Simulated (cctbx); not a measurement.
**TiCO3: solution and refinement**

Cell a = 4.6940 Å, b = 4.6940 Å, c = 14.3880 Å, α = 90.00°, β = 90.00°, γ = 120.00°; space group R-3c (no. 167); content Ti6 O18 C6.

Simulated single-crystal data (cctbx): Mo Kα, λ = 0.71073 Å, to d = 0.7 Å, 50 % of the full sphere, strongest reflection 5000 counts, noise from counting, a 6 % proportional error and a noise floor of 8 counts (s.d.); no absorption, and some extinction, which the refinements don't model.

Charge flipping in P1 on normalised amplitudes to 0.7 Å, δ = 1 σ, 20 % of the reflections treated as weak, 100 cycles:

```text
cycle      R  skewness
    0  0.544     0.22
    8  0.400     1.55
   16  0.424     1.97
   24  0.439     2.89
   32  0.432     4.34
   40  0.427     4.42
   48  0.443     3.81
   56  0.436     4.30
   64  0.442     4.28
   72  0.449     3.91
   80  0.436     4.40
   88  0.444     4.40
   96  0.449     3.90
origin shift          correlation  skewness
 0.307  0.794  0.025      0.867      4.12
 0.305  0.797  0.274      0.858      3.97
 0.041  0.123 -0.000      0.846      0.95
-0.020  0.170  0.202      0.858      5.07
taken: symmetry correlation 0.858, skewness 5.07
peak      x       y       z  mult  height/sigma
Q1    0.0000  0.0000  0.0000    6     15.7
Q2    0.0000  0.0000  0.2500    6      5.3
Q3    0.0000  0.2985  0.2500   18      3.7
Q4    0.0000  0.0000  0.0655   12      2.6
Q5    0.0000  0.0000  0.1413   12      2.2
Q6    0.0625  0.5445  0.8638   36      1.3
Q7    0.0000  0.4995  0.7500   18      1.0
Q8    0.0508  0.2284  0.0319   36      0.9
```

The origin is taken among those within 0.04 of the best correlation, by the skewness of the map.

Run time: 0.51 s on 1 thread of Arm Neoverse N1 (shared host), peak memory 0.08 GiB.

Q: Assign the peaks.

Heights follow Z only loosely here, so the multiplicities, which must add up to the content, decide. First model: Q1 = Ti1 (6 in the cell, height 15.7), Q2 = C1 (6 in the cell, height 5.3) and Q3 = O1 (18 in the cell, height 3.7). Against the true structure, Q1 is Ti, Q2 is C and Q3 is O; the other peaks are not atoms.

Least squares on F², isotropic:

```text
Rint 0.047, 98 unique reflections to 0.70 A
cycle     R1     wR2    GooF  max shift (A)
   1  0.1585  0.3400   8.308   0.03671
   2  0.0192  0.0468   1.145   0.00000
final R1 0.0192 wR2 0.0468 GooF 1.145  parameters 4  data/parameter 24.5
atom        x        y        z      Ueq    occ   su(xyz)  su(Uiso or U11)
Ti1    0.00000  0.00000  0.00000   0.0043  1.000  0.00000  0.0002
C1     0.00000  0.00000  0.25000   0.0105  1.000  0.00000  0.0007
O1     0.00000  0.29068  0.25000   0.0073  1.000  0.00031  0.0003
difference map: max 0.64 min -0.44 rms 0.12
Q1    0.0000  0.0000  0.0361   12    0.65  0.52 A from Ti1
Q2    0.0000  0.0000  0.2211   12    0.51  0.42 A from C1
Q3    0.0137  0.4400  0.5871   36    0.47  0.44 A from O1
Q4    0.0035  0.0931  0.5872   36    0.30  1.25 A from O1
Q5    0.0000  0.4750  0.2500   18    0.28  0.87 A from O1
```

Anisotropic refinement:

```text
Rint 0.047, 98 unique reflections to 0.70 A
cycle     R1     wR2    GooF  max shift (A)
   1  0.0193  0.0469   1.177   0.00047
   2  0.0147  0.0350   0.880   0.00000
final R1 0.0147 wR2 0.0350 GooF 0.880  parameters 9  data/parameter 10.9
atom        x        y        z      Ueq    occ   su(xyz)  su(Uiso or U11)
Ti1    0.00000  0.00000  0.00000   0.0044  1.000  0.00000  0.0002
C1     0.00000  0.00000  0.25000   0.0105  1.000  0.00000  0.0008
O1     0.00000  0.29058  0.25000   0.0072  1.000  0.00024  0.0006
difference map: max 0.38 min -0.37 rms 0.09
Q1    0.0000  0.0000  0.0638   12    0.38  0.92 A from Ti1
Q2    0.0000  0.1094  0.2500   18    0.34  0.51 A from C1
Q3    0.0017  0.2258  0.1009   36    0.23  1.39 A from O1
Q4    0.0000  0.4623  0.2500   18    0.23  0.81 A from O1
Q5    0.9917  0.4397  0.5659   36    0.21  0.51 A from O1
Q6    0.0624  0.5137  0.6879   36    0.20  1.15 A from Ti1
```

**Reading.** The refinement ends at R1 = 0.0147, wR2 = 0.0350, GooF = 0.88, with difference density between -0.37 and 0.38 e/Å³. Every site matches the true model in element, within 0.001 Å r.m.s., up to an allowed shift of origin.

True model:

```
atom  mult.    x       y    z  Ueq (Å²)
 Ti1      6  2/3     1/3  1/3    0.0051
  O1     18    0  0.2903  1/4    0.0079
  C1      6    0       0  1/4    0.0111
```

The model was made for the exercise: a known structure type with other elements put in, its volume estimated, not relaxed; displacement parameters are assumed.

[Middle refinement cycles are left out of these outputs.]

[Logs are printed without paths, hosts, clocks, repeated set-up lines and the standing remarks that a program may print on its own settings, such as how far it seeks lower states.]
